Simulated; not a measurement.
# Simulated STM of Cr monolayer on Ir(100), started antiferromagnetic, part 3 of 3

Wanted: filled- and empty-state images of Cr monolayer on Ir(100), started antiferromagnetic.

Plane-wave DFT, PBE, built-in PAW (the session's first sound run).

So far, work function, upper face (eV): step 2 (relaxation, PBE) 4.44; step 3 (images and spectra, PBE) 4.44; step 4 (another functional: hamiltonian.xc = "r2scan") 4.37.

### 5. Another functional: hamiltonian.xc = "lda"

This step: plane-wave DFT, LDA, built-in PAW; Tersoff-Hamann images, but for the change named below.

The geometry is kept and the functional is LDA; other changes against the main runs: but for the change named below files.

input.yaml

```yaml
crystal:
  lattice:
    - [3.84, 0.0, 0.0]
    - [0.0, 3.84, 0.0]
    - [0.0, 0.0, 24.6636595745]
  atoms:
    - { symbol: Ir, position: [0.0, 0.0, 0.3446366089] }
    - { symbol: Ir, position: [0.5, 0.5, 0.3446366089] }
    - { symbol: Ir, position: [0.0, 0.5, 0.4224839371] }
    - { symbol: Ir, position: [0.5, 0.0, 0.4224839371] }
    - { symbol: Ir, position: [0.0, 0.0, 0.5005245886] }
    - { symbol: Ir, position: [0.5, 0.5, 0.5005245884] }
    - { symbol: Ir, position: [0.0, 0.5, 0.5815043366] }
    - { symbol: Ir, position: [0.5, 0.0, 0.5815043366] }
    - { symbol: Cr, position: [0.0, 0.0, 0.65323807], spin: 3.0 }
    - { symbol: Cr, position: [0.5, 0.5, 0.6532380712], spin: -3.0 }
magnetization:
  spin_polarized: true
kpoints:
  mp_grid: { grid: [16, 16, 1] }
hamiltonian:
  xc: lda
scf:
  occupations: { method: fermi_dirac, width: 0.05 }
  convergence: { dr2_threshold: 1.0e-09 }
  n_extra_bands: 22
efield:
  axis: 3
  dipole_correction: true
  ramp_position: 0.97
  ramp_width: 0.06
output:
  band_densities: [{ e_range: [-0.4, 0] }, { e_range: [0, 0.4] }]
  write_potential: true
  write_density: true
  volumetric_format: npy
```

Started as:

```
$ dft run input.yaml --threads 4 --pin off --max-ram 12288MiB --backend cpu --events-out ev --progress --plain --runs-dir out
```

Wall time 2.2 min (4 threads of Intel Xeon Platinum 8375C at 2.90GHz (Ice Lake), shared host); peak memory 3.6 GiB.

Numbers from this step:

| Quantity | Value |
| --- | --- |
| energy at zero smearing | -99946.3068 eV |
| work function, upper face | 4.741 eV |
| work function, lower face | 5.847 eV |
| dipole along the normal | 0.09011 e·Å |
| decay constant at -0.4 V | 1.174 Å⁻¹ |
| decay constant at +0.4 V | 1.119 Å⁻¹ |
| step between the vacuum levels | -1.106 eV |

Tip height over the top atom over a1 and a2. Constant current at the density 4.163e-04 e/Å^3, sample bias -0.4 V.

Ten even steps from '0' (2.979 Å) to '9' (3.015 Å):
```
000123467889999998876432100
001234567889999998876543210
112234567788899888776543221
223344566788888888766544332
334445666777777777766654443
445556666666666666666665554
666666666665555556666666666
777766666554444445566666777
888777665443333334456677788
888887665432211223456678888
999887654321111112345678899
999887654321000012345678899
999987654311000011345678999
999987654311000011345678999
999887654321000012345678899
999887654321111112345678899
888887665432211223456678888
888777665443333334456677788
777766666554444445566666777
666666666665555556666666666
445556666666666666666665554
334445666777777777766654443
223344566788888888766544332
112234567788899888776543221
001234567889999998876543210
000123467889999998876432100
000123467889999998876432100
```
Columns: a1 from 0 to 0.963; rows upwards: a2 from 0 to 0.963.

Tip height over the top atom over a1 and a2. Constant current at the density 4.163e-04 e/Å^3, sample bias -0.4 V, tip polarisation 0.4 along the up spin.

Values in Å, 12 rows by 16 columns, each cell a mean:
```
3.009 3.009 3.011 3.012 3.013 3.014 3.013 3.013 3.013 3.013 3.014 3.013 3.013 3.012 3.010 3.009
3.011 3.011 3.011 3.011 3.010 3.008 3.006 3.005 3.004 3.005 3.007 3.009 3.010 3.011 3.011 3.011
3.013 3.013 3.011 3.008 3.003 2.999 2.994 2.991 2.991 2.992 2.996 3.000 3.005 3.009 3.012 3.013
3.015 3.013 3.009 3.003 2.995 2.987 2.979 2.974 2.973 2.976 2.982 2.990 2.998 3.006 3.011 3.014
3.015 3.013 3.007 2.998 2.987 2.976 2.965 2.958 2.956 2.960 2.970 2.980 2.992 3.002 3.009 3.014
3.015 3.012 3.006 2.996 2.983 2.970 2.958 2.950 2.948 2.952 2.963 2.975 2.989 3.000 3.009 3.013
3.015 3.012 3.006 2.996 2.985 2.972 2.960 2.952 2.950 2.955 2.965 2.977 2.989 3.001 3.009 3.013
3.015 3.013 3.008 3.000 2.990 2.980 2.971 2.964 2.963 2.967 2.975 2.984 2.994 3.004 3.010 3.014
3.014 3.013 3.010 3.005 2.999 2.992 2.986 2.982 2.981 2.983 2.989 2.995 3.001 3.007 3.011 3.014
3.012 3.012 3.011 3.009 3.006 3.003 3.000 2.998 2.997 2.999 3.001 3.004 3.008 3.010 3.011 3.012
3.010 3.010 3.011 3.012 3.012 3.011 3.010 3.009 3.009 3.010 3.010 3.011 3.012 3.011 3.011 3.010
3.008 3.009 3.011 3.012 3.014 3.015 3.015 3.014 3.014 3.014 3.015 3.014 3.013 3.012 3.010 3.008
```
Columns: a1 from 0 to 0.963; rows upwards: a2 from 0 to 0.963.

Tip height over the top atom over a1 and a2. Constant current at the density 3.500e-04 e/Å^3, sample bias +0.4 V.

Ten even steps from '_' (2.988 Å) to '@' (3.006 Å):
```
++++****######****==--::..____..::--==****######****++
******##########**++--::........::--++**##########****
****####%%%%%%%%##**++--::::::::--++**##%%%%%%%%####**
**####%%%%%%@@%%%%##**++==----==++**##%%%%@@%%%%%%####
######%%%%@@@@@@%%%%##**++++++++**##%%%%@@@@@@%%%%####
######%%@@@@@@@@@@%%%%##********##%%%%@@@@@@@@@@%%####
****##%%%%@@@@@@@@@@%%####****####%%@@@@@@@@@@%%%%##**
++****##%%%%@@@@@@@@%%%%########%%%%@@@@@@@@%%%%##****
====++**##%%%%@@@@%%%%############%%%%@@@@%%%%##**++==
------++**##%%%%%%%%%%####****####%%%%%%%%%%##**++----
..::::--++**####%%######********######%%####**++--::::
__....::==++**########****++++****########**++==::....
____..::--++****####****++++++++****####****++--::..__
____..::--++****####****++++++++****####****++--::..__
__....::==++**########****++++****########**++==::....
..::::--++**####%%######********######%%####**++--::::
------++**##%%%%%%%%%%####****####%%%%%%%%%%##**++----
====++**##%%%%@@@@%%%%############%%%%@@@@%%%%##**++==
++****##%%%%@@@@@@@@%%%%########%%%%@@@@@@@@%%%%##****
****##%%%%@@@@@@@@@@%%####****####%%@@@@@@@@@@%%%%##**
######%%@@@@@@@@@@%%%%##********##%%%%@@@@@@@@@@%%####
######%%%%@@@@@@%%%%##**++++++++**##%%%%@@@@@@%%%%####
**####%%%%%%@@%%%%##**++==----==++**##%%%%@@%%%%%%####
****####%%%%%%%%##**++--::::::::--++**##%%%%%%%%####**
******##########**++--::........::--++**##########****
++++****######****==--::..____..::--==****######****++
++++******####**++==--..________..--==++**####******++
```
Columns: a1 from 0 to 0.963; rows upwards: a2 from 0 to 0.963.

Tip height over the top atom over a1 and a2. Constant current at the density 3.500e-04 e/Å^3, sample bias +0.4 V, tip polarisation 0.4 along the up spin.

Ten even steps from '_' (2.92 Å) to '@' (3.06 Å):
```
@@@@@@@@@@%%%%####**++++++====++++++**####%%%%@@@@@@@@
@@@@@@@@@@%%%%####**++++========++++**####%%%%@@@@@@@@
@@@@@@@@%%%%%%##****++++========++++****##%%%%%%@@@@@@
@@@@@@%%%%%%####**++++============++++**####%%%%%%@@@@
%%%%%%%%%%####****++++====----====++++****####%%%%%%%%
%%%%%%%%####****++++====--------====++++****####%%%%%%
##########****++++====----::::----====++++****########
######******++++====--::::::::::::--====++++******####
********++++++====--::::........::::--====++++++******
++++++++++++====--::::............::::--====++++++++++
++++++++======--::::....________....::::--======++++++
++++========----::....____________....::----========++
==========----::::....____________....::::----========
==========----::::....____________....::::----========
++++========----::....____________....::----========++
++++++++======--::::....________....::::--======++++++
++++++++++++====--::::............::::--====++++++++++
********++++++====--::::........::::--====++++++******
######******++++====--::::::::::::--====++++******####
##########****++++====----::::----====++++****########
%%%%%%%%####****++++====--------====++++****####%%%%%%
%%%%%%%%%%####****++++====----====++++****####%%%%%%%%
@@@@@@%%%%%%####**++++============++++**####%%%%%%@@@@
@@@@@@@@%%%%%%##****++++========++++****##%%%%%%@@@@@@
@@@@@@@@@@%%%%####**++++========++++**####%%%%@@@@@@@@
@@@@@@@@@@%%%%####**++++++====++++++**####%%%%@@@@@@@@
@@@@@@@@@@%%%%####**++++++====++++++**####%%%%@@@@@@@@
```
Columns: a1 from 0 to 0.963; rows upwards: a2 from 0 to 0.963.

Site moment by atom:

```tsv
atom	site moment (μB)
Ir1	-0.03
Ir2	0.03
Ir3	0.00
Ir4	0.00
Ir5	0.05
Ir6	-0.05
Ir7	0.00
Ir8	0.00
Cr9	2.46
Cr10	-2.46
```

The work function comes to 4.74 eV, +0.30 eV from the first level.

### 6. A changed input

This step: plane-wave DFT, PBE, built-in PAW; Tersoff-Hamann images.

A run with a changed input: it repeats the earlier run that gave the images with kpoints.mp_grid.grid from [16, 16, 1] to [4, 4, 1]; its output block differs too.

input.yaml, as its differences from that of step 5:

```diff
@@ -19,5 +19,5 @@
 kpoints:
-  mp_grid: { grid: [16, 16, 1] }
+  mp_grid: { grid: [4, 4, 1] }
 hamiltonian:
-  xc: lda
+  xc: pbe
 scf:
```

Elapsed: 21 s, on 4 threads; peak memory 1.3 GiB; 76 s of CPU time.

```tsv
quantity	this run	earlier run	difference
work function, upper face (eV)	4.385	4.443	-0.058
work function, lower face (eV)	5.512	5.493	0.019
dipole along the normal (e·Å)	0.09185	0.08553	0.0063
decay constant at -0.4 V (Å⁻¹)	1.111	1.131	-0.020
corrugation at -0.4 V, setpoint from 3 Å (Å)	0.2255	0.08655	0.14
corrugation at -0.4 V, setpoint from 3 Å, polarised tip (Å)	0.3003	0.1164	0.18
decay constant at +0.4 V (Å⁻¹)	1.071	1.070	7.7e-4
corrugation at +0.4 V, setpoint from 3 Å (Å)	0.02612	0.01473	0.011
```

What moves beyond 0.01 in its unit (for the dipole 0.5 % and 5e-5 e·Å, for corrugations under 0.1 Å a tenth of their size): corrugation at -0.4 V, setpoint from 3 Å, polarised tip (+0.184 Å), corrugation at -0.4 V, setpoint from 3 Å (+0.139 Å), dipole along the normal (+0.00632 e·Å), work function, upper face (-0.0584 eV) and corrugation at +0.4 V, setpoint from 3 Å (+0.0114 Å), among others.

The change shows in the results, which are not taken further.

### 7. The same run with other settings

An input spoilt on purpose, to show how the run answers: it repeats the earlier run that gave the images with efield.amplitude to 1.5, and scf.max_iter set to 75; its output block differs too.

input.yaml, as its differences from that of step 6:

```diff
@@ -19,3 +19,3 @@
 kpoints:
-  mp_grid: { grid: [4, 4, 1] }
+  mp_grid: { grid: [16, 16, 1] }
 hamiltonian:
@@ -26,2 +26,3 @@
   n_extra_bands: 22
+  max_iter: 75
 efield:
@@ -31,2 +32,3 @@
   ramp_width: 0.06
+  amplitude: 1.5
 output:
```

It took 2.3 min on 4 threads; peak memory 3.6 GiB; 8.5 min of CPU time.

```tsv
quantity	this run	earlier run	difference
dipole along the normal (e·Å)	1.460	0.08553	1.4
decay constant at -0.4 V (Å⁻¹)	1.531	1.131	0.40
corrugation at -0.4 V, setpoint from 3 Å (Å)	0.05874	0.08655	-0.028
corrugation at -0.4 V, setpoint from 3 Å, polarised tip (Å)	0.08540	0.1164	-0.031
decay constant at +0.4 V (Å⁻¹)	1.482	1.070	0.41
corrugation at +0.4 V, setpoint from 3 Å (Å)	0.02096	0.01473	0.0062
```

The applied field differs between the two, so the dipoles differ in any case.

Besides the dipole, what moves beyond 0.01 in its unit (for the dipole 0.5 % and 5e-5 e·Å, for corrugations under 0.1 Å a tenth of their size): decay constant at +0.4 V (+0.412 Å⁻¹), decay constant at -0.4 V (+0.401 Å⁻¹), corrugation at -0.4 V, setpoint from 3 Å (-0.0278 Å), corrugation at -0.4 V, setpoint from 3 Å, polarised tip (-0.031 Å) and corrugation at +0.4 V, setpoint from 3 Å (+0.00623 Å).

In so strong a field the program warns of density in the ramp of the sawtooth; these numbers are not the system's.

### 8. Outcome

| Property | Result |
| --- | --- |
| work function | 4.44 eV |
| filled states, sample bias -0.05 V, setpoint the mean density at 3 Å | corrugation 0.040 Å, highest over Ir |
| filled states, sample bias -0.05 V, setpoint the mean density at 4.5 Å | corrugation 0.0082 Å, too flat to name a site |
| filled states, sample bias -0.4 V, setpoint the mean density at 3 Å | corrugation 0.087 Å, highest over Ir |
| filled states, sample bias -0.4 V, setpoint the mean density at 4.5 Å | corrugation 0.024 Å, highest over Ir |
| filled states, sample bias -1.2 V, setpoint the mean density at 3 Å | corrugation 0.021 Å, highest over Ir |
| filled states, sample bias -1.2 V, setpoint the mean density at 4.5 Å | corrugation 0.012 Å, highest over Ir |
| empty states, sample bias +0.05 V, setpoint the mean density at 3 Å | corrugation 0.030 Å, highest 1.3 Å off the nearest upper atom (Cr) |
| empty states, sample bias +0.05 V, setpoint the mean density at 4.5 Å | corrugation 0.0051 Å, too flat to name a site |
| empty states, sample bias +0.4 V, setpoint the mean density at 3 Å | corrugation 0.015 Å, highest 1.3 Å off the nearest upper atom (Cr) |
| empty states, sample bias +0.4 V, setpoint the mean density at 4.5 Å | corrugation 0.0015 Å, too flat to name a site |
| empty states, sample bias +1.2 V, setpoint the mean density at 3 Å | corrugation 0.093 Å, highest over Cr |
| empty states, sample bias +1.2 V, setpoint the mean density at 4.5 Å | corrugation 0.023 Å, highest over Cr |

**Reading.** The bright spots lie over Ir in the filled states and over a site between the upper atoms or, by bias and height, over Cr in the empty states, with corrugations from 0.0015 to 0.093 Å. Between 3 and 5 Å the density falls as exp(−2κz) with κ from 1.02 to 1.16 Å⁻¹, so the current drops by a factor of 7.7 to 10 per ångström. A spin-polarised tip changes the corrugation; over all biases run the largest change is from 0.015 to 0.16 Å. Atoms of opposite moment, alike to a plain tip, then look different. Windows of 0.1 eV or less hold few states of the mesh, so their images are sensitive to sampling. The Tersoff-Hamann model takes an s-wave tip and leaves out forces between tip and sample. The in-plane cell was held at the value typed in, not relaxed. The magnetic order is the one reached from the typed start; other orders were not compared. Spin-orbit coupling is left out, which matters for the bands of elements this heavy.

[Logs are printed without paths, hosts, clocks, repeated set-up lines and the standing remarks that a program may print on its own settings, such as how far it seeks lower states.]

[Hosts, paths, dates, database ids (printed as entryN), source tags and the programs' standing remarks are cut or masked in the printed files.]
